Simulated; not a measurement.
Entries from a set of simulations; values are calculated unless marked as measured.

```
! title: Stack of honeycomb GaP under silicene, unshifted in a perpendicular field
! method: plane-wave DFT, PBE-D3(BJ), built-in PAW (and 4 further levels or steps)
! program: unnamed code
! settings of one run: cutoff 420 eV, 12×12×1 k-mesh, smearing width 0.02585 eV, 2 layers, stack of honeycomb GaP under silicene, unshifted
! cost: 12 runs, 3.7 min in all on 2 threads of AMD EPYC 9R14 (Zen 4), shared host (the runs of this entry)
! notes: The program’s warnings: xc potential rough in thin density. Semilocal functionals give gaps that are too small, and excitons are not included. The field series itself is without spin-orbit coupling.
! gap without field: 0.280 eV
! ionisation energy, upper face: 5.11 eV
! electron affinity, upper face: 4.83 eV
! step between the vacuum levels: 0.152 eV
! equivalent conductor thickness, atoms held: 6.10 Å
! equivalent conductor thickness, atoms relaxed: 6.20 Å
! largest split over 2k that stays linear in k at -0.2 V/Å: 0.0596 eV Å
CELL_PARAMETERS angstrom
3.81300 0.00000 0.00000
-1.90650 3.30215 0.00000
0.00000 0.00000 21.56727
ATOMIC_POSITIONS crystal
P 0.66667 0.33333 0.41730
Ga 0.33333 0.66667 0.45332
Si 0.66667 0.33333 0.54190
Si 0.33333 0.66667 0.58270
```

[Logs are printed without paths, hosts, clocks, repeated set-up lines and the standing remarks that a program may print on its own settings, such as how far it seeks lower states.]

[Hosts, paths, dates, database ids (printed as entryN), source tags and the programs' standing remarks are cut or masked in the printed files.]

[Maps of the electrostatic potential energy from the program leave out the sawtooth potential of an applied field or a dipole correction, so their vacuum need not be flat; planar profiles and work functions include it.]
